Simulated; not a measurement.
# Electron–phonon scattering in LaBAu in the AlB2 type

The plan: relax LaBAu in the AlB2 type, check its phonons, and, if the lattice is stable, compute its Eliashberg function and ρ(T).

Calculated with an electronic-structure code; DFT LDA, scalar-relativistic, plane waves, PAW; PAW set soft_1.

The structure was built from a prototype and need not be the compound's stable phase.

### 1. The starting structure

The structure is hexagonal, space group P-6m2 (No. 187). Conventional cell: a = 4.062 Å, b = 4.062 Å, c = 4.265 Å, α = 90.00°, β = 90.00°, γ = 120.00°. La has 6 Au at 3.17 Å and 6 B at 3.17 Å nearest. B has 3 Au at 2.35 Å and 6 La at 3.17 Å nearest. Nearest to Au lie 3 B at 2.35 Å and 6 La at 3.17 Å. Farther neighbours are not listed.

### 2. Rough relaxation

The start is far from rest, so a relaxation with loose thresholds does the first part.

Input file input.yaml:

```yaml
crystal:
  lattice:
    - [4.06208, 0.0, 0.0]
    - [-2.03104, 3.51786, 0.0]
    - [0.0, 0.0, 4.26518]
  atoms:
    - { symbol: La, position: [0.0, 0.0, 0.0] }
    - { symbol: B, position: [0.33333333, 0.66666667, 0.5] }
    - { symbol: Au, position: [0.66666667, 0.33333333, 0.5] }
kpoints:
  mp_grid: { grid: [6, 6, 6] }
hamiltonian:
  xc: lda
  pseudopotentials: { kind: paw, paw: { folder: soft_1 }, xc_functional: pbe }
scf:
  occupations: { method: gaussian, width: 0.1 }
output:
  forces: true
  stress: true
  eigenvalues: true
relax:
  adjacent_minimum: "off"
  f_tol: 0.05
  max_steps: 80
  cell: { stress_tol: 0.5 }
```

The run is started by

```
$ dft run input.yaml --threads 4 --pin off --max-ram 12288MiB --backend cpu --events-out ev --progress --plain --runs-dir out
```

Numbers of over 12 decimals in the logs are rounded to 6 here.

The log of the run:

```text
The last accepted step is kept in <dir> (removed where the run ends without a failure and the disk answers)
Engine: dft, aarch64-unknown-linux-gnu
Pseudopotentials: kind: paw
Pseudopotential: La, paw, valence charge 11, recommended cutoff 420 eV (normal), soft_1/La.paw
Pseudopotential: B, paw, valence charge 3, recommended cutoff 420 eV (normal), soft_1/B.paw
Pseudopotential: Au, paw, valence charge 19, recommended cutoff 420 eV (normal), soft_1/Au.paw
Functional definition: SPW92
  exchange = slater_x
  correlation = pw_c
Crystal: 3 atoms, lattice volume = 60.949 Å³
Basis set: ecut = 420 eV, 1203 PW (Γ)
Bands: 21, of which v1, the nominal top of the filled ones, is band 17 counted from 1 (16 counted from 0)
Symmetry: 12 space group operations
Space group: P-6m2 (ITA 187), of the structure as read, at distance tolerance 3.9e-5 Å
k-points: 28 of 216 (time reversal used)
Non-local potential: La, projectors of the file, l = 0: 3, l = 1: 2, l = 2: 2, l = 3: 3
Non-local potential: B, projectors of the file, l = 0: 2, l = 1: 2, l = 2: 1
Non-local potential: Au, projectors of the file, l = 0: 3, l = 1: 2, l = 2: 2, l = 3: 1
PAW form: soft (Blöchl's): semilocal exchange-correlation on the pseudo side does not see the compensation charge
PAW frozen core: La, regenerated for the run's functional, and the local potential with it (the file was generated under x = pbe(κ = 0.804, μ = 0.219515), c = pbe(β = 0.066725))
PAW frozen core: B, regenerated for the run's functional, and the local potential with it (the file was generated under x = pbe(κ = 0.804, μ = 0.219515), c = pbe(β = 0.066725))
PAW frozen core: Au, regenerated for the run's functional, and the local potential with it (the file was generated under x = pbe(κ = 0.804, μ = 0.219515), c = pbe(β = 0.066725))
PAW one-centre angular grid: La, 590 points (default); XC on 64 Gauss nodes
PAW one-centre angular grid: B, 110 points (default); XC on 64 Gauss nodes
PAW one-centre angular grid: Au, 590 points (default); XC on 64 Gauss nodes
Initial density: superposition of atomic densities (chi_scale 0.1, normalization cell, long waves kept (reshape's long-wave potential 0.00 eV rms))
Initial wavefunctions: pseudopotential atomic-orbital guess
Functional: x = slater, c = lda
SCF iter   1: F=—  HF=-19108.471039 eV  |F-HF|=—  |Δ(HF+E_count)|=         —  Δρ=5.03e-1  dr2=2.99e2  ethr=3.10e-3  ⟨swp⟩=3.2  Hψ=2058  notcnv=0
preconditioner: auto → Kerker (q_TF=auto, 2.463 Å⁻¹)  [metal: Δε(μ)=0.009 eV  Ē_g=6.458 eV  σ=0.100 eV  W_gap=0.05  n_scr=20 (ndim 8)  ℏωp=22.8 eV  f_vac=0.000  D(μ)=21.50/eV (n_scr^D=550)]
SCF iter   2: F=—  HF=-19095.032207 eV  |F-HF|=—  |Δ(HF+E_count)|=    1.34e1  Δρ=1.62e-1  dr2=2.67e1  ethr=3.10e-3  ⟨swp⟩=3.3  Hψ=1682  notcnv=0
SCF iter   3: F=—  HF=-19093.618817 eV  |F-HF|=—  |Δ(HF+E_count)|=    1.41e0  Δρ=5.29e-2  dr2=3.37e0  ethr=3.10e-3  ⟨swp⟩=4.3  Hψ=1302  notcnv=0
SCF iter   4: F=—  HF=-19093.312368 eV  |F-HF|=—  |Δ(HF+E_count)|=   3.06e-1  Δρ=3.57e-2  dr2=1.37e0  ethr=3.10e-3  ⟨swp⟩=3.6  Hψ=1045  notcnv=0  defer=1
SCF iter   5: F=—  HF=-19093.115861 eV  |F-HF|=—  |Δ(HF+E_count)|=   1.97e-1  Δρ=1.98e-2  dr2=3.35e-1  ethr=3.10e-3  ⟨swp⟩=4.0  Hψ=1069  notcnv=0  defer=1
SCF iter   6: F=—  HF=-19093.035309 eV  |F-HF|=—  |Δ(HF+E_count)|=   8.06e-2  Δρ=6.62e-3  dr2=4.01e-2  ethr=1.01e-3  ⟨swp⟩=4.4  Hψ=1064  notcnv=0  defer=9
SCF iter   7: F=—  HF=-19093.024817 eV  |F-HF|=—  |Δ(HF+E_count)|=   1.05e-2  Δρ=2.68e-3  dr2=6.22e-3  ethr=1.21e-4  ⟨swp⟩=3.7  Hψ=1069  notcnv=0  defer=9
SCF iter   8: F=—  HF=-19093.023341 eV  |F-HF|=—  |Δ(HF+E_count)|=   1.48e-3  Δρ=1.44e-3  dr2=1.77e-3  ethr=1.89e-5  ⟨swp⟩=2.0  Hψ=755  notcnv=0  defer=10
SCF iter   9: F=—  HF=-19093.022761 eV  |F-HF|=—  |Δ(HF+E_count)|=   5.79e-4  Δρ=4.81e-4  dr2=1.77e-4  ethr=5.36e-6  ⟨swp⟩=2.2  Hψ=1081  notcnv=0  defer=10
SCF iter  10: F=—  HF=-19093.022702 eV  |F-HF|=—  |Δ(HF+E_count)|=   5.98e-5  Δρ=1.41e-4  dr2=1.53e-5  ethr=5.36e-7  ⟨swp⟩=2.0  Hψ=909  notcnv=0  defer=10
SCF iter  11: F=—  HF=-19093.022695 eV  |F-HF|=—  |Δ(HF+E_count)|=   7.03e-6  Δρ=1.03e-5  dr2=5.37e-8  ethr=3.03e-10  ⟨swp⟩=9.3  Hψ=4323  notcnv=0
SCF iter  12: F=-19093.022695 eV  HF=-19093.022695 eV  |F-HF|=8.19e-10  |Δ(HF+E_count)|=   2.05e-8  Δρ=1.32e-6  dr2=1.34e-9  ethr=1.63e-10  ⟨swp⟩=3.1  Hψ=2216  notcnv=0
SCF 1 converged in 12 iterations: F = -19093.022695 eV  dr2 = 1.34e-9
  greatest PAW one-centre occupation: 1.001 electrons in one spin orbital (limit 2), on the Au atom at site 2 (counted from 0), in its partial waves of l = 0
relax step   1: F+E_penalty+E_count = -19093.02269460 eV  Δ(F+E_penalty+E_count) = +0.000e0 eV  max|allowed force component| = 2.498e-16 eV/Å  Δτ_max = 0.0000 Å  P = -8.314 GPa  Ω = 60.949 Å³  (12 SCF iters, dr2 threshold 1.00e-7 eV, accepted)
Crystal: 3 atoms, lattice volume = 52.604 Å³
Basis set: ecut = 420 eV, 1033 PW (Γ)
Initial density: handed on by an earlier stage of this run
Initial wavefunctions: those handed on with the density
SCF iter   1: F=—  HF=-19093.311823 eV  |F-HF|=—  |Δ(HF+E_count)|=         —  Δρ=3.15e-2  dr2=1.03e0  ethr=3.10e-3  ⟨swp⟩=9.7  Hψ=3661  notcnv=0
preconditioner: auto → Kerker (q_TF=auto, 2.524 Å⁻¹)  [metal: Δε(μ)=0.022 eV  Ē_g=9.163 eV  σ=0.100 eV  W_gap=0.12  n_scr=20 (ndim 8)  ℏωp=24.6 eV  f_vac=0.000  D(μ)=2.73/eV (n_scr^D=20)]
SCF iter   2: F=—  HF=-19093.086312 eV  |F-HF|=—  |Δ(HF+E_count)|=   2.26e-1  Δρ=9.94e-3  dr2=7.88e-2  ethr=3.10e-3  ⟨swp⟩=2.4  Hψ=1104  notcnv=0  defer=11
SCF iter   3: F=—  HF=-19093.068256 eV  |F-HF|=—  |Δ(HF+E_count)|=   1.81e-2  Δρ=4.74e-3  dr2=1.20e-2  ethr=2.39e-4  ⟨swp⟩=2.2  Hψ=784  notcnv=0  defer=11
SCF iter   4: F=—  HF=-19093.064565 eV  |F-HF|=—  |Δ(HF+E_count)|=   3.69e-3  Δρ=6.10e-4  dr2=2.29e-4  ethr=3.64e-5  ⟨swp⟩=2.0  Hψ=1145  notcnv=0  defer=11
SCF iter   5: F=—  HF=-19093.064511 eV  |F-HF|=—  |Δ(HF+E_count)|=   5.45e-5  Δρ=1.73e-4  dr2=2.28e-5  ethr=6.93e-7  ⟨swp⟩=2.8  Hψ=1065  notcnv=0  defer=11
SCF iter   6: F=—  HF=-19093.064506 eV  |F-HF|=—  |Δ(HF+E_count)|=   4.76e-6  Δρ=3.99e-5  dr2=9.62e-7  ethr=6.91e-8  ⟨swp⟩=2.8  Hψ=892  notcnv=0  defer=11
SCF iter   7: F=-19093.064506 eV  HF=-19093.064506 eV  |F-HF|=2.05e-8  |Δ(HF+E_count)|=   8.47e-8  Δρ=9.69e-6  dr2=5.86e-8  ethr=9.09e-10  ⟨swp⟩=7.5  Hψ=2933  notcnv=0
SCF 2 converged in 7 iterations: F = -19093.064506 eV  dr2 = 5.86e-8
relax step   2: F+E_penalty+E_count = -19093.06450599 eV  Δ(F+E_penalty+E_count) = -4.181e-2 eV  max|allowed force component| = 1.392e-16 eV/Å  Δτ_max = 0.0000 Å  P = +9.050 GPa  Ω = 52.604 Å³  energy of the carried Pulay correction = +2.137e-3 eV  (7 SCF iters, dr2 threshold 3.00e-7 eV, accepted)
Crystal: 3 atoms, lattice volume = 56.637 Å³
Basis set: ecut = 420 eV, 1131 PW (Γ)
iter 1 solved again at ethr=6.86e-4 eV; its pass at ethr=3.10e-3 eV (dr2=2.26e-1 eV) is discarded
SCF iter   1: F=—  HF=-19093.239838 eV  |F-HF|=—  |Δ(HF+E_count)|=         —  Δρ=1.43e-2  dr2=2.33e-1  ethr=6.86e-4  ⟨swp⟩=1.0  Hψ=4121  notcnv=0
preconditioner: auto → Kerker (q_TF=auto, 2.493 Å⁻¹)  [metal: Δε(μ)=0.018 eV  Ē_g=9.449 eV  σ=0.100 eV  W_gap=0.10  n_scr=20 (ndim 8)  ℏωp=23.7 eV  f_vac=0.000  D(μ)=2.43/eV (n_scr^D=20)]
SCF iter   2: F=—  HF=-19093.185578 eV  |F-HF|=—  |Δ(HF+E_count)|=   5.43e-2  Δρ=5.26e-3  dr2=2.51e-2  ethr=6.86e-4  ⟨swp⟩=2.4  Hψ=963  notcnv=0
SCF iter   3: F=—  HF=-19093.178603 eV  |F-HF|=—  |Δ(HF+E_count)|=   6.97e-3  Δρ=2.21e-3  dr2=3.13e-3  ethr=7.62e-5  ⟨swp⟩=2.4  Hψ=1067  notcnv=0
SCF iter   4: F=—  HF=-19093.177579 eV  |F-HF|=—  |Δ(HF+E_count)|=   1.02e-3  Δρ=3.80e-4  dr2=8.97e-5  ethr=9.50e-6  ⟨swp⟩=2.4  Hψ=942  notcnv=0
SCF iter   5: F=—  HF=-19093.177545 eV  |F-HF|=—  |Δ(HF+E_count)|=   3.46e-5  Δρ=9.66e-5  dr2=7.05e-6  ethr=2.72e-7  ⟨swp⟩=2.6  Hψ=997  notcnv=0
SCF iter   6: F=—  HF=-19093.177543 eV  |F-HF|=—  |Δ(HF+E_count)|=   1.25e-6  Δρ=2.18e-5  dr2=3.42e-7  ethr=2.14e-8  ⟨swp⟩=2.5  Hψ=903  notcnv=0
SCF iter   7: F=-19093.177543 eV  HF=-19093.177543 eV  |F-HF|=3.50e-8  |Δ(HF+E_count)|=   5.67e-8  Δρ=7.71e-6  dr2=5.31e-8  ethr=9.09e-10  ⟨swp⟩=7.0  Hψ=2997  notcnv=0
SCF 3 converged in 7 iterations: F = -19093.177543 eV  dr2 = 5.31e-8
relax step   3: F+E_penalty+E_count = -19093.17754332 eV  Δ(F+E_penalty+E_count) = -1.130e-1 eV  max|allowed force component| = 1.419e-16 eV/Å  Δτ_max = 0.0000 Å  P = -1.005 GPa  Ω = 56.637 Å³  energy of the carried Pulay correction = +1.059e-3 eV  (7 SCF iters, dr2 threshold 3.00e-7 eV, accepted)
[...]
relax step   4: F+E_penalty+E_count = -19093.18567248 eV  Δ(F+E_penalty+E_count) = -8.129e-3 eV  max|allowed force component| = 8.481e-17 eV/Å  Δτ_max = 0.0000 Å  P = -0.307 GPa  Ω = 56.333 Å³  energy of the carried Pulay correction = +1.132e-3 eV  (6 SCF iters, dr2 threshold 3.00e-7 eV, accepted)
[...]
relax step   5: F+E_penalty+E_count = -19093.18638475 eV  Δ(F+E_penalty+E_count) = -7.123e-4 eV  max|allowed force component| = 1.866e-16 eV/Å  Δτ_max = 0.0000 Å  P = -0.004 GPa  Ω = 56.202 Å³  energy of the carried Pulay correction = +1.164e-3 eV  (5 SCF iters, dr2 threshold 3.00e-7 eV, accepted)
Initial wavefunctions: pseudopotential atomic-orbital guess (no wavefunctions were taken with the density)
iter 1 solved again at ethr=9.15e-8 eV; its pass at ethr=3.10e-3 eV (dr2=3.02e-5 eV) is discarded
SCF iter   1: F=—  HF=-19093.185513 eV  |F-HF|=—  |Δ(HF+E_count)|=         —  Δρ=1.12e-4  dr2=9.57e-7  ethr=9.15e-8  ⟨swp⟩=3.5  Hψ=4119  notcnv=0
preconditioner: auto → Kerker (q_TF=auto, 2.497 Å⁻¹)  [metal: Δε(μ)=0.082 eV  Ē_g=9.270 eV  σ=0.100 eV  W_gap=0.44  n_scr=20 (ndim 8)  ℏωp=23.8 eV  f_vac=0.000  D(μ)=1.65/eV (n_scr^D=8)]
SCF iter   2: F=—  HF=-19093.185517 eV  |F-HF|=—  |Δ(HF+E_count)|=   3.15e-6  Δρ=5.90e-5  dr2=2.92e-7  ethr=2.90e-9  ⟨swp⟩=2.1  Hψ=747  notcnv=0
SCF iter   3: F=—  HF=-19093.185517 eV  |F-HF|=—  |Δ(HF+E_count)|=   1.66e-7  Δρ=4.18e-6  dr2=1.11e-8  ethr=8.84e-10  ⟨swp⟩=2.5  Hψ=1008  notcnv=0
SCF iter   4: F=-19093.185517 eV  HF=-19093.185517 eV  |F-HF|=1.28e-9  |Δ(HF+E_count)|=   1.17e-9  Δρ=1.56e-6  dr2=2.66e-9  ethr=9.09e-12  ⟨swp⟩=6.1  Hψ=2464  notcnv=0
SCF 6 converged in 4 iterations: F = -19093.185517 eV  dr2 = 2.66e-9
relax step   6: F+E_penalty+E_count = -19093.18551675 eV  Δ(F+E_penalty+E_count) = +8.680e-4 eV  max|allowed force component| = 1.866e-16 eV/Å  Δτ_max = 0.0000 Å  P = -0.017 GPa  Ω = 56.202 Å³  stress off target by 4.52e-2 GPa  SCF on the basis re-selected at this cell (its energy is not comparable with the rows above)  (4 SCF iters)
basis re-selected at this cell: Δ(F+E_penalty+E_count) = +8.680e-4 eV, ΔP = -0.013 GPa vs the last step (what re-selecting the basis moved, of the pressure what is left beyond the Pulay correction that the steps carried, after the strain that the cell walked since its last selection, with what the two solves' SCF thresholds leave and, on support functions, any second-order correction that the steps lacked; it is no measure of the basis error at this ecutwfc). The dense FFT grid was sized anew with the basis: this SCF ran on 27×27×30 points, the steps before it on 30×30×30, so part of this shift can come from that change (see relax.cell in the input reference). [rest of the remark cut]
SCF converged after 4 iterations
Free energy (F): -19093.185517 eV
Harris-Foulkes:  -19093.185517 eV  (|F-HF|=1.28e-9)
Internal energy: -19093.177255 eV  (E = F + TS)
E sigma→0 (E₀):  -19093.181386 eV
Entropy (-TS):   -0.008262 eV (-2.754 meV/atom)
Fermi energy:    14.686866 eV
--- Per-component energies (eV) ---
  E_band       = -318.488782
  E_kinetic    = 810.181840
  E_local      = -2806.394737  (includes V_loc(G=0)·N_el)
  E_nonlocal   = 202.161772
  E_hartree    = 1200.166137
  E_xc         = -389.989015
  E_vxc        = -446.421192  (∫ρ·V_xc dr)
  E_paw        = -14761.709312  (= ΣΔE_a)
  E_vpaw       = -478.350263  (= ΣTr[D̂ρ^β])
  E_aug_tail   = 0.001483  (compensation charges beyond the density's cutoff)
  E_ewald      = -3348.485829
  E_core_change = 0.890406  (= ΣΔE_core)
  E_smearing   = -0.008262  (= −TS)
  E_closure    = 0.000000  (closes the sum)
  Σ components = -19093.185517   (vs F -19093.185517, Δ=0.00e0)
--- Forces (eV/Å), atoms counted from 1 ---
  atom   1  La     0.00000000     0.00000000     0.00000000
  atom   2  B      0.00000000    -0.00000000     0.00000000
  atom   3  Au     0.00000000    -0.00000000     0.00000000
  max |Σ_I F_I| component: 3.28e-16 eV/Å
--- Stress (GPa, compression-positive) ---
       -0.003608      -0.000000       0.000000
        0.000000      -0.003608       0.000000
        0.000000       0.000000      -0.045205
  P = ⅓ Tr σ = -0.0175 GPa (-0.175 kbar)
--- Band table (eV; the first three rows and the last of 28) ---
  k-point 0: bands = [... 13 lower, 9.4324, 14.5090, 14.9187, 15.3228, 15.3228, 16.5791, 17.1249, 17.1249]
  k-point 1: bands = [... 13 lower, 9.4424, 13.5577, 15.4867, 15.4867, 15.5194, 16.4510, 17.1101, 17.1101]
  k-point 2: bands = [... 13 lower, 9.5177, 12.1307, 15.9390, 15.9390, 16.1716, 16.3556, 17.0760, 17.0760]
  k-point 27: bands = [... 13 lower, 9.6755, 11.2301, 13.4856, 14.2584, 14.9813, 16.7657, 17.0734, 17.0830]
--- Relaxed structure (5 steps of the walk, 5 accepted, 1 SCFs on fresh bases) ---
  F+E_penalty+E_count = -19093.18551675 eV   max|allowed force component| = 1.866e-16 eV/Å   (the final SCF, on the basis selected at the relaxed cell)
  cell:  # Å, volume = 56.2024 Å³
    - [3.884859, 0, 0.0]
    - [-1.942430, 3.364387, 0.0]
    - [0.0, 0.0, 4.300052]
  atoms:
    - { symbol: La, position: [0, 0, 0.0] }
    - { symbol: B, position: [0.333333, 0.666667, 0.5] }
    - { symbol: Au, position: [0.666667, 0.333333, 0.5] }
```

The job ended after 6.1 s (4 threads of Arm Neoverse V2, shared host; peak memory 0.41 GiB; 22 s of CPU time).

Relaxation path:

```tsv
step	energy less that of the first step (eV)	largest force component (eV/Å)	pressure (GPa)	volume (Å³)
1	0.0000	0.0000	-8.31	60.95
2	-0.0418	0.0000	9.05	52.60
3	-0.1548	0.0000	-1.00	56.64
4	-0.1630	0.0000	-0.31	56.33
5	-0.1637	0.0000	0.00	56.20
6*	-0.1628	0.0000	-0.02	56.20
```

Relaxation steps marked * repeat the geometry before them on a plane-wave basis chosen anew for their cell, so energy and pressure can jump there.

Forces are held to the 12 operations that the run works with; a distortion that breaks them can't arise in this run.

```tsv
conventional cell, symmetrised	before	after	change
a (Å)	4.062	3.885	-4.4 %
b (Å)	4.062	3.885	-4.4 %
c (Å)	4.265	4.300	+0.8 %
volume (Å³/atom)	20.32	18.73	-7.8 %
```

The relaxed structure:

```xyz
3
Lattice="3.8849 0.0000 0.0000 -1.9424 3.3644 0.0000 0.0000 0.0000 4.3001" Properties=species:S:1:pos:R:3 pbc="T T T"
La    0.0000    0.0000    0.0000
B     0.0000    2.2429    2.1500
Au    1.9424    1.1215    2.1500
```

This step gave:

* pressure: -0.01747 GPa
* volume per atom: 18.73 Å³/atom
* metallic on mesh: yes
* gap on the k-mesh: 0 eV

The largest force is now zero by symmetry and the largest stress component 0.045 GPa.

### 3. Relaxing cell and atoms

Lattice constant and positions set the bands and the force constants, so the cell is relaxed first.

input.yaml, the sections that differ from step 2:

```yaml
crystal:
  lattice:
    - [3.8848594732, 0.0, 0.0]
    - [-1.9424297366, 3.3643869939, 0.0]
    - [0.0, 0.0, 4.3000516136]
  atoms:
    - { symbol: La, position: [0.0, 0.0, 0.0] }
    - { symbol: B, position: [0.3333333333, 0.6666666667, 0.5] }
    - { symbol: Au, position: [0.6666666667, 0.3333333333, 0.5] }
kpoints:
  mp_grid: { grid: [9, 9, 8] }
relax:
  adjacent_minimum: "off"
  f_tol: 0.005
  max_steps: 80
  cell: { stress_tol: 0.05 }
# hamiltonian, scf, output: as in step 2
```

The log of the run:

```text
[the first part of the log is left out]
  E_paw        = -14761.721150  (= ΣΔE_a)
  E_vpaw       = -478.367388  (= ΣTr[D̂ρ^β])
  E_aug_tail   = 0.001483  (compensation charges beyond the density's cutoff)
  E_ewald      = -3348.485829
  E_core_change = 0.890406  (= ΣΔE_core)
  E_smearing   = -0.008566  (= −TS)
  E_closure    = 0.000000  (closes the sum)
  Σ components = -19093.198638   (vs F -19093.198638, Δ=0.00e0)
[...]
--- Stress (GPa, compression-positive) ---
        0.009358      -0.000000       0.000000
       -0.000000       0.009358       0.000000
        0.000000       0.000000      -0.008331
  P = ⅓ Tr σ = 0.0035 GPa (0.035 kbar)
--- Band table (eV; the first three rows and the last of 60) ---
[...]
--- Relaxed structure (1 steps of the walk, 1 accepted, 1 SCFs on fresh bases) ---
[...]
cell:  # Å, volume = 56.2024 Å³
    - [3.884859, 0.0, 0.0]
    - [-1.942430, 3.364387, 0.0]
    - [0.0, 0.0, 4.3000516136]
  atoms:
    - { symbol: La, position: [0.0, 0.0, 0.0] }
    - { symbol: B, position: [0.333333, 0.666667, 0.5] }
    - { symbol: Au, position: [0.666667, 0.333333, 0.5] }
```

Elapsed: 4.2 s, on 4 threads; peak memory 0.44 GiB.

Little changed from the start: no atom moved by 0.005 Å and no cell edge by 0.1 %.

Numbers from this step:

```
pressure : 0.003461 GPa
```

The largest force is now zero by symmetry and the largest stress component 0.0094 GPa.

### 4. Relaxing tightly for phonons

No force is left; the cell is relaxed once more with another smearing and tight thresholds.

input.yaml, the sections that differ from step 3:

```yaml
kpoints:
  mp_grid: { grid: [9, 9, 6] }
scf:
  occupations: { method: methfessel_paxton, width: 0.2 }
relax:
  adjacent_minimum: "off"
  f_tol: 0.001
  max_steps: 60
  cell: { stress_tol: 0.01 }
# crystal, hamiltonian, output: as in step 3
```

The log of the run:

```text
[the first part of the log is left out]
  E_paw        = -14761.702652  (= ΣΔE_a)
  E_vpaw       = -478.345408  (= ΣTr[D̂ρ^β])
  E_aug_tail   = 0.001484  (compensation charges beyond the density's cutoff)
  E_ewald      = -3348.199182
  E_core_change = 0.890406  (= ΣΔE_core)
  E_smearing   = 0.005866  (= −TS)
  E_closure    = 0.000000  (closes the sum)
  Σ components = -19093.195473   (vs F -19093.195473, Δ=0.00e0)
[...]
--- Stress (GPa, compression-positive) ---
        0.000016      -0.000000       0.000000
       -0.000000       0.000016       0.000000
       -0.000000       0.000000       0.002645
  P = ⅓ Tr σ = 0.0009 GPa (0.009 kbar)
--- Band table (eV; the first three rows and the last of 48) ---
[...]
--- Relaxed structure (3 steps of the walk, 3 accepted, 1 SCFs on fresh bases) ---
[...]
cell:  # Å, volume = 56.2199 Å³
    - [3.885937, 0, 0]
    - [-1.942969, 3.365320, 0]
    - [0, 0.0, 4.299003]
  atoms:
    - { symbol: La, position: [0, 0, 0] }
    - { symbol: B, position: [0.333333, 0.666667, 0.500000] }
    - { symbol: Au, position: [0.666667, 0.333333, 0.500000] }
```

It took 7.4 s on 4 threads; peak memory 0.44 GiB; 27 s of CPU time.

Little changed from the start: no atom moved by 0.005 Å and no cell edge by 0.1 %.

Numbers from this step:

```yaml
pressure: 8.92e-4 GPa
volume_per_atom: 18.74 Å³/atom
```

The largest force is now zero by symmetry and the largest stress component 0.0026 GPa, small enough for phonons.

(Part 1 of 4 ends here.)

[Logs are printed without paths, hosts, clocks, repeated set-up lines and the standing remarks that a program may print on its own settings, such as how far it seeks lower states.]

[Hosts, paths, dates, database ids (printed as entryN), source tags and the programs' standing remarks are cut or masked in the printed files.]
